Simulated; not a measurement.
# Simulated STM of 1T-MgBrI, 2 layers, AA, part 2 of 3

Aim: Tersoff-Hamann images and vacuum spectra of 1T-MgBrI, 2 layers, AA.

Plane-wave DFT, PBE-D4, built-in PAW (the session's first sound run).

So far. Step 2 (Relaxation): The lattice constant a goes from 4.040 to 3.997 Å.

## (3) Band densities for the images

This step: plane-wave DFT, PBE-D4, built-in PAW; Tersoff-Hamann images.

In the Tersoff-Hamann model the current follows the density of the states between the Fermi level and the bias, at the tip's place. That density is a faint tail, so the mesh is dense, empty bands are added and converged tightly, and narrow windows give the spectrum.

The cell differs from the one that the last finished run ended in (c 47.569 → 26.741 Å).

Contents of input.yaml:

```yaml
crystal:
  lattice:
    - [3.997218515, 0.0, 0.0]
    - [-1.9986092575, 3.4616927784, 0.0]
    - [0.0, 0.0, 26.7409257127]
  atoms:
    - { symbol: I, position: [0.6666666667, 0.3333333333, 0.3178648373] }
    - { symbol: Mg, position: [0.0, 0.0, 0.3826692097] }
    - { symbol: Br, position: [0.3333333333, 0.6666666667, 0.4366961242] }
    - { symbol: I, position: [0.6666666667, 0.3333333333, 0.5631800182] }
    - { symbol: Mg, position: [0.0, 0.0, 0.6279468425] }
    - { symbol: Br, position: [0.3333333333, 0.6666666667, 0.6821351627] }
kpoints:
  mp_grid: { grid: [18, 18, 1] }
hamiltonian:
  xc: pbe
  dispersion: d4
scf:
  occupations: { method: fermi_dirac, width: 0.05 }
  convergence: { dr2_threshold: 1.0e-09 }
  n_extra_bands: 13
efield:
  axis: 3
  dipole_correction: true
  ramp_position: 0.97
  ramp_width: 0.06
output:
  band_densities:
    - { e_range: [-1.0, 0] }
    - { e_range: [-1.5, 0] }
    - { e_range: [-2.5, 0] }
    - { e_range: [0, 1.0] }
    - { e_range: [0, 1.5] }
    - { e_range: [0, 2.5] }
    - { e_range: [-3.0, -2.8] }
    - { e_range: [-2.8, -2.6] }
    - { e_range: [-2.6, -2.4] }
    - { e_range: [-2.4, -2.2] }
    - { e_range: [-2.2, -2.0] }
    - { e_range: [-2.0, -1.8] }
    - { e_range: [-1.8, -1.6] }
    - { e_range: [-1.6, -1.4] }
    - { e_range: [-1.4, -1.2] }
    - { e_range: [-1.2, -1.0] }
    - { e_range: [-1.0, -0.8] }
    - { e_range: [-0.8, -0.6] }
    - { e_range: [-0.6, -0.4] }
    - { e_range: [-0.4, -0.2] }
    - { e_range: [-0.2, 0.0] }
    - { e_range: [0.0, 0.2] }
    - { e_range: [0.2, 0.4] }
    - { e_range: [0.4, 0.6] }
    - { e_range: [0.6, 0.8] }
    - { e_range: [0.8, 1.0] }
    - { e_range: [1.0, 1.2] }
    - { e_range: [1.2, 1.4] }
    - { e_range: [1.4, 1.6] }
    - { e_range: [1.6, 1.8] }
    - { e_range: [1.8, 2.0] }
    - { e_range: [2.0, 2.2] }
    - { e_range: [2.2, 2.4] }
    - { e_range: [2.4, 2.6] }
    - { e_range: [2.6, 2.8] }
    - { e_range: [2.8, 3.0] }
  band_residual_tolerance: 0.0001
  dos: { projected: true, e_range: [-5, 4] }
  write_potential: true
  write_density: true
  volumetric_format: npy
```

Launch:

```console
$ dft run input.yaml --threads 4 --pin off --max-ram 6144MiB --backend cpu --events-out ev --progress --plain --runs-dir out
```

Numbers of over 12 decimals in the logs are rounded to 6 here.

What it wrote:

```text
[...]
Crystal: 6 atoms, lattice volume = 370.018 Å³
Basis set: ecut = 420 eV, 7301 PW (Γ)
Bands: 47, of which v1, the nominal top of the filled ones, is band 34 counted from 1 (33 counted from 0)
Symmetry: 6 space group operations
[...]
k-points: 37 of 324 (time reversal used)
[...]
SCF iter   1: F=—  HF=-24448.731897 eV  |F-HF|=—  |Δ(HF+E_count)|=         —  Δρ=6.42e-4  dr2=1.05e-2  ethr=1.77e-3  p=0.041 e·Å  D=2.03e-2 V/Å  ΔV_dip=-0.54 eV  dr2_dipole=7.64e-3  V_vac-E_F(+/−)=4.17/4.71 eV  ⟨swp⟩=12.6  Hψ=10721  notcnv=0  defer=77
efield: sawtooth ramp at fractional position 0.9700 (set: `efield.ramp_position`, or a place that a band, a saddle search or an elastic batch's reference lends), width 0.0600; the density the first Hamiltonian is built on has a dipole p = 0.041 e·Å; the dipole correction subtracts the counter field D = 2.03e-2 V/Å, which shifts the + side's vacuum level by -0.54 eV against the − side's; the planar-averaged density in the ramp window peaks in size at 2.0e-5 e/Å³
[...]
SCF iter   2: F=—  HF=-24448.729846 eV  |F-HF|=—  |Δ(HF+E_count)|=   2.05e-3  Δρ=5.20e-4  dr2=1.91e-3  ethr=1.54e-5  p=-0.009 e·Å  D=-4.20e-3 V/Å  ΔV_dip=0.11 eV  dr2_dipole=6.11e-5  V_vac-E_F(+/−)=4.52/4.40 eV  ⟨swp⟩=2.8  Hψ=2838  notcnv=0  defer=259
[...]
SCF iter   9: F=-24448.729777 eV  HF=-24448.729777 eV  |F-HF|=1.93e-10  |Δ(HF+E_count)|=  8.11e-10  Δρ=2.52e-7  dr2=4.23e-10  ethr=1.47e-12  p=-0.010 e·Å  D=-5.06e-3 V/Å  ΔV_dip=0.14 eV  dr2_dipole=1.06e-11  V_vac-E_F(+/−)=4.47/4.34 eV  ⟨swp⟩=15.7  Hψ=10751  notcnv=0
SCF 1 converged in 9 iterations: F = -24448.729777 eV  dr2 = 4.23e-10
[...]
WARN: The output density's exchange-correlation potential varies sharply where the density is thin. Do not read a vacuum level from v_tot or v_xc, or from such a field of the output density. On a cell that repeats whose density bears no net charge and no dipole along the vacuum's axis use v_es (v_loc + v_h of the components); under efield.dipole_correction with no amplitude use v_es + v_field, which holds any externa [...]
SCF converged after 9 iterations
Free energy (F): -24448.729777 eV
[...]
Internal energy: -24448.729777 eV  (E = F + TS)
E sigma→0 (E₀):  -24448.729777 eV
Fermi energy:    0.831497 eV
Dipole field:    D = -0.005053 V/Å  (p = -0.010333 e·Å, saw-weighted, corrected)
Work function:   Φ+ = 4.4713 eV   Φ− = 4.3362 eV
Levels:          The Fermi level and band energies are counted from a zero that moves with the ramp; work functions are not
[...]
--- Band table (eV; the first three rows and the last of 37) ---
  k-point 0: bands = [... 30 lower, -0.9707, -0.9707, -0.9216, -0.9216, 2.4843, 2.9958, 4.0542, 4.2246, ... 9 higher]
  k-point 1: bands = [... 30 lower, -1.1170, -1.0674, -0.9975, -0.9476, 2.6080, 3.0922, 4.1970, 4.3712, ... 9 higher]
  k-point 2: bands = [... 30 lower, -1.4865, -1.4226, -1.0729, -1.0202, 2.9248, 3.3342, 4.5112, 4.6867, ... 9 higher]
  k-point 36: bands = [... 30 lower, -2.6367, -2.2803, -2.2053, -1.9204, 3.4688, 3.8780, 5.0485, 5.6097, ... 9 higher]
--- Band densities, each state counted as filled ---
  window                                       electrons  max residual (eV)  cut levels
  e_range: [-1, 0]                              0.000000                  -           0
  e_range: [-1.5, 0]                            0.000000                  -           0
  e_range: [-2.5, 0]                            2.080247             4.4e-6           0
  e_range: [0, 1]                               0.000000                  -           0
  e_range: [0, 1.5]                             0.000000                  -           0
  e_range: [0, 2.5]                             1.271605             3.5e-5           0
  e_range: [-3, -2.8]                           2.092593             3.9e-6           0
  e_range: [-2.8, -2.6]                         2.018519             4.0e-6           0
  e_range: [-2.6, -2.4]                         1.074074             4.0e-6           0
  e_range: [-2.4, -2.2]                         0.740741             3.9e-6           0
  e_range: [-2.2, -2]                           0.370370             4.4e-6           0
  e_range: [-2, -1.8]                           0.456790             2.9e-6           0
  e_range: [-1.8, -1.6]                         0.049383             2.2e-6           0
  e_range: [-1.6, -1.4]                         0.000000                  -           0
  e_range: [-1.4, -1.2]                         0.000000                  -           0
  e_range: [-1.2, -1]                           0.000000                  -           0
  e_range: [-1, -0.8]                           0.000000                  -           0
  e_range: [-0.8, -0.6]                         0.000000                  -           0
  e_range: [-0.6, -0.4]                         0.000000                  -           0
  e_range: [-0.4, -0.2]                         0.000000                  -           0
  e_range: [-0.2, 0]                            0.000000                  -           0
  e_range: [0, 0.2]                             0.000000                  -           0
  e_range: [0.2, 0.4]                           0.000000                  -           0
  e_range: [0.4, 0.6]                           0.000000                  -           0
  e_range: [0.6, 0.8]                           0.000000                  -           0
  e_range: [0.8, 1]                             0.000000                  -           0
  e_range: [1, 1.2]                             0.000000                  -           0
  e_range: [1.2, 1.4]                           0.000000                  -           0
  e_range: [1.4, 1.6]                           0.000000                  -           0
  e_range: [1.6, 1.8]                           0.043210             2.4e-5           0
  e_range: [1.8, 2]                             0.055556             3.5e-5           0
  e_range: [2, 2.2]                             0.395062             3.4e-5           0
  e_range: [2.2, 2.4]                           0.481481             3.2e-5           0
  e_range: [2.4, 2.6]                           0.703704             3.4e-5           0
  e_range: [2.6, 2.8]                           1.012346             3.4e-5           0
  e_range: [2.8, 3]                             1.000000             3.3e-5           0
```

The job ended after 16 s (4 threads of Intel Xeon Platinum 8375C at 2.90GHz (Ice Lake), shared host; peak memory 1.2 GiB; 57 s of CPU time).

In the SCF lines HF is the Harris–Foulkes energy and dr2 the Hartree energy of the density residual, in eV; the loop may stop once dr2 is under the threshold and the program's other checks hold. Hψ counts applications of the Hamiltonian.

Numbers from this step:

| Quantity | Value |
| --- | --- |
| dipole along the normal | -0.01033 e·Å |
| decay constant at -2.5 V | 1.380 Å⁻¹ |
| decay constant at +2.5 V | 0.7661 Å⁻¹ |
| step between the vacuum levels | 0.1351 eV |
| ionisation energy, upper face | 6.224 eV |
| electron affinity, upper face | 2.819 eV |
| ionisation energy, lower face | 6.089 eV |

Tip height over the top atom over a1 and a2. Constant current at the density 2.037e-04 e/Å^3, sample bias +2.5 V.

Ten even steps from '_' (2.91 Å) to '@' (3.07 Å):
```
______..::::--==++++**************++++==--::::..______
____....::----==++++++********++++++==----::....______
......::::--======++++++++++++++======--::::......____
..::::::----======++++++++++++======----::::::........
::::------==========================------::::::::::::
------================================----------------
======================================================
++++++==========--------==========++++++++++======++++
++++++++++======------======++++++++++++++++++++++++++
****++++++======----======++++++**********************
******++++======--======++++******####################
##****++++============++++****######%%%%%%%%%%%%%%####
##****++++==========++++****####%%%%%%%%%%%%%%%%%%%%##
##****++++========++++****####%%%%%%@@@@@@@@@@%%%%%%##
##**++++==========++++**####%%%%@@@@@@@@@@@@@@@@%%%%##
****++============++****##%%%%@@@@@@@@@@@@@@@@@@%%%%##
**++++==========++++**####%%%%@@@@@@@@@@@@@@@@%%%%####
++++====----====++++**##%%%%@@@@@@@@@@@@@@@@@@%%%%##**
++==----------==++++**##%%%%@@@@@@@@@@@@@@@@%%%%##**++
==----::::----==++++**##%%%%@@@@@@@@@@@@@@%%%%##**++++
--::::::::::--==++++**##%%%%@@@@@@@@@@@@%%%%##**++++==
::::....::::--====++**##%%%%@@@@@@@@@@%%%%##**++====--
..........::--====++**##%%%%%%@@@@%%%%%%##**++====--::
..____....::--====++**##%%%%%%%%%%%%%%##**++====--::..
________..::--==++++**####%%%%%%%%####**++++==--::..__
________..::--==++++**##############**++++==--::..____
______....::--==++++****########****++++==--::....____
```
Columns: a1 from 0 to 0.963; rows upwards: a2 from 0 to 0.963.

Tip height over the top atom over a1 and a2. Constant current at the density 9.581e-06 e/Å^3, sample bias +2.5 V.

Values in Å, 12 rows by 16 columns, each cell a mean:
```
4.982 4.984 4.988 4.992 4.997 5.000 5.003 5.004 5.004 5.002 4.999 4.995 4.991 4.986 4.983 4.982
4.986 4.989 4.992 4.996 4.999 5.002 5.004 5.004 5.003 5.000 4.997 4.993 4.990 4.987 4.985 4.985
4.993 4.995 4.997 5.000 5.003 5.005 5.006 5.005 5.002 5.000 4.997 4.995 4.993 4.991 4.990 4.991
4.998 5.000 5.001 5.003 5.006 5.008 5.007 5.005 5.003 5.001 4.999 4.998 4.997 4.997 4.997 4.997
5.003 5.003 5.004 5.005 5.007 5.007 5.006 5.004 5.004 5.003 5.003 5.003 5.003 5.003 5.003 5.003
5.005 5.004 5.004 5.004 5.004 5.004 5.004 5.004 5.006 5.006 5.007 5.008 5.008 5.008 5.007 5.006
5.004 5.003 5.001 5.001 5.001 5.002 5.003 5.005 5.007 5.010 5.011 5.012 5.012 5.010 5.009 5.007
5.001 4.998 4.997 4.997 4.998 5.000 5.003 5.006 5.009 5.012 5.013 5.014 5.012 5.010 5.007 5.004
4.995 4.993 4.992 4.993 4.995 4.998 5.003 5.006 5.010 5.012 5.013 5.012 5.010 5.006 5.002 4.999
4.989 4.987 4.987 4.990 4.994 4.998 5.002 5.006 5.009 5.011 5.011 5.008 5.005 5.000 4.996 4.992
4.984 4.983 4.985 4.988 4.993 4.998 5.003 5.006 5.008 5.008 5.007 5.004 5.000 4.995 4.990 4.986
4.981 4.982 4.985 4.990 4.995 4.999 5.003 5.005 5.006 5.005 5.003 4.999 4.995 4.989 4.985 4.982
```
Columns: a1 from 0 to 0.963; rows upwards: a2 from 0 to 0.963.

Tip height over the top atom over a1 and a2. Constant current at the density 3.169e-06 e/Å^3, sample bias -2.5 V.

Ten even steps from '0' (2.74 Å) to '9' (3.19 Å):
```
223344556667777766655443322
233445566777777776655443322
334456677888888877665443322
344566778888888877665443323
345667888999998887665433333
455678889999998887655433333
456778899999998877654433334
566788999999998876654333334
567889999999998876544333344
667889999999988766543222345
677889999999887765432222345
677889999998877654322222345
677889999988776543221122345
677888888887765432211122345
677888888877654322100122345
667778877766543211000112345
666777776665432210000122345
566666666554322100000122345
555666555443221000000122344
455555544432211000001122344
444444443322211111111222334
344443333322222212222223333
333333333322222222222233333
333333333333333333333333333
222223333444444444444333322
222233344455555555544433322
222333445566666666554433322
```
Columns: a1 from 0 to 0.963; rows upwards: a2 from 0 to 0.963.

Tip height over the top atom over a1 and a2. Constant current at the density 1.271e-08 e/Å^3, sample bias -2.5 V.

Ten even steps from '0' (4.95 Å) to '9' (5.06 Å):
```
222333445555565555544333222
223334455666666665544333222
233445566777777766554433222
333455667788887766554333222
334556778888888776554333223
344567788999988776544332223
345667889999988766543322223
455678899999988765543322233
456778999999987765433222233
456788999999887654332222233
456788999998876543322112233
556788999988765543211111234
566788888887665432111111234
556778888776554321100011234
556777777765543211000011234
456667766654432110000011234
455666665543321100000011233
455555555433211000000011233
444555444332110000000011233
344444433322110000000112233
333433333221110000001112233
333333322221111111111122223
333333222222111111112222223
222222222222222222222222222
222222223333333333333322222
222223333333444443333333222
222233334444555544443333222
```
Columns: a1 from 0 to 0.963; rows upwards: a2 from 0 to 0.963.

The density is 0 e/Å³ all over the map of a1 and a2.

Local density of states 4 A over the top atom against energy, zero at the Fermi level of the run, which the smearing sets inside the gap; values in e/(Å³ eV):

| energy (eV) | mean over the cell | over Br (atom 6) | over Mg (atom 5) |
| --- | --- | --- | --- |
| -2.90 | 5.0e-6 | 9.4e-6 | 3.2e-6 |
| -2.70 | 8.0e-6 | 1.4e-5 | 5.4e-6 |
| -2.50 | 1.6e-6 | 2.4e-6 | 1.2e-6 |
| -2.30 | 4.1e-7 | 5.3e-7 | 3.7e-7 |
| -2.10 | 1.2e-7 | 1.3e-7 | 1.1e-7 |
| -1.90 | 6.3e-8 | 7.0e-8 | 6.0e-8 |
| -1.70 | 9.5e-11 | -1.1e-18 | -1.9e-20 |
| -1.50 | 0 | 0 | 0 |
| -1.30 | 0 | 0 | 0 |
| -1.10 | 0 | 0 | 0 |
| -0.90 | 0 | 0 | 0 |
| -0.70 | 0 | 0 | 0 |
| -0.50 | 0 | 0 | 0 |
| -0.30 | 0 | 0 | 0 |
| -0.10 | 0 | 0 | 0 |
| 0.10 | 0 | 0 | 0 |
| 0.30 | 0 | 0 | 0 |
| 0.50 | 0 | 0 | 0 |
| 0.70 | 0 | 0 | 0 |
| 0.90 | 0 | 0 | 0 |
| 1.10 | 0 | 0 | 0 |
| 1.30 | 0 | 0 | 0 |
| 1.50 | 0 | 0 | 0 |
| 1.70 | 2.1e-5 | 2.1e-5 | 2.1e-5 |
| 1.90 | 2.0e-5 | 2.0e-5 | 2.0e-5 |
| 2.10 | 3.2e-5 | 3.1e-5 | 2.7e-5 |
| 2.30 | 8.7e-5 | 8.7e-5 | 8.2e-5 |
| 2.50 | 1.2e-4 | 1.2e-4 | 1.1e-4 |
| 2.70 | 2.0e-4 | 2.1e-4 | 2.0e-4 |
| 2.90 | 1.9e-4 | 2.0e-4 | 1.8e-4 |

States from -1.5 to 0 eV. The planar mean of the window's density stays at 0 e/Å³ for height over the top atom from 1.5 to 7 Å.

Projected DOS per atom over height of the atomic layer and energy from the Fermi level. Layers: I Mg Br I Mg Br from below.

Ten even steps from '0' (0.00 states/eV) to '9' (3.94 states/eV), each cell a mean:
```
000000
000000
020020
020020
010010
000000
000000
000000
000000
000000
000000
000000
000000
000000
200200
400400
702903
702302
204207
307206
104104
103203
```
Columns: height of the atomic layer (Å) from 8.5 to 18.2 (not evenly spaced); rows upwards: energy from the Fermi level (eV) from -4.97 to 3.92.

Band density in the ca plane at fractional y = 0.000, with atoms of Mg within 0.2 Å of it.

Ten steps, logarithmic in the rise over the least value, from '0' (0.000 Å⁻³) to '9' (0.080 Å⁻³), each cell a mean:
```
00000000000001233332130000000001233332130000
00000000000023456654210000000123566654310011
00000000000135678765311111100135788775311122
00000000000246899875311222211246899876311222
00000000000246899975311223211246899976310233
00000000000246899875311222211246899976311233
00000000000235788875311122110246789875411122
00000000000124567664311111100124677765310111
00000000000012344443110000000012345543220000
00000000000000112222240000000001122222241000
```
Columns run along c (16.0 Å, from fractional 0.11 to 0.71 of the cell), rows up along a (4.0 Å). Atoms in or near the plane, at fractional coordinates: Mg at (0.38, 0.00), Mg at (0.63, 0.00).

Band density in the ca plane at fractional y = 0.000, with atoms of Mg within 0.2 Å of it.

Ten steps, logarithmic in the rise over the least value, from '0' (0.00 × 1e-2 Å⁻³) to '9' (4.20 × 1e-2 Å⁻³), each cell a mean:
```
00000000112222236888988987543332135787888886
00000000112333335788888876543333225788888876
00000001122344444678888765544444444578887765
00000001123456665456666566554455665455665555
00000001123456776422333567654456776422333466
00000001123456776434554566654456666434444566
00000001122345555567777665544445554567776655
00000001122334434688888876544334334678888765
00000000112232235788888986543332225788778876
00000000112222136888998987543332136788998886
```
Columns run along c (16.0 Å, from fractional 0.11 to 0.71 of the cell), rows up along a (4.0 Å). Atoms in or near the plane, at fractional coordinates: Mg at (0.38, 0.00), Mg at (0.63, 0.00).

Band density in the ca plane at fractional y = 0.000, with atoms of Mg within 0.2 Å of it.

Ten even steps from '0' (0.00 × 1e-2 Å⁻³) to '9' (2.36 × 1e-2 Å⁻³), each cell a mean:
```
00000000000000000000011000000000000001122000
00000000000000000111122200000000000111233200
00000000000000001333344310011110001233454310
00000000000000013576577420122221113566676310
00000000000000014798788521122332124797787410
00000000000000014797687520122222123687687410
00000000000000012454455410112111012454565310
00000000000000001222233210011100001122344210
00000000000000000000111100000000000001222100
00000000000000000000011001000000000000121011
```
Columns run along c (16.0 Å, from fractional 0.05 to 0.65 of the cell), rows up along a (4.0 Å). Atoms in or near the plane, at fractional coordinates: Mg at (0.38, 0.00), Mg at (0.63, 0.00).

Over the biases and setpoints the corrugation runs from 0.034 to 0.45 Å.

(Part 2 of 3 ends here.)

[Logs are printed without paths, hosts, clocks, repeated set-up lines and the standing remarks that a program may print on its own settings, such as how far it seeks lower states.]

[Hosts, paths, dates, database ids (printed as entryN), source tags and the programs' standing remarks are cut or masked in the printed files.]
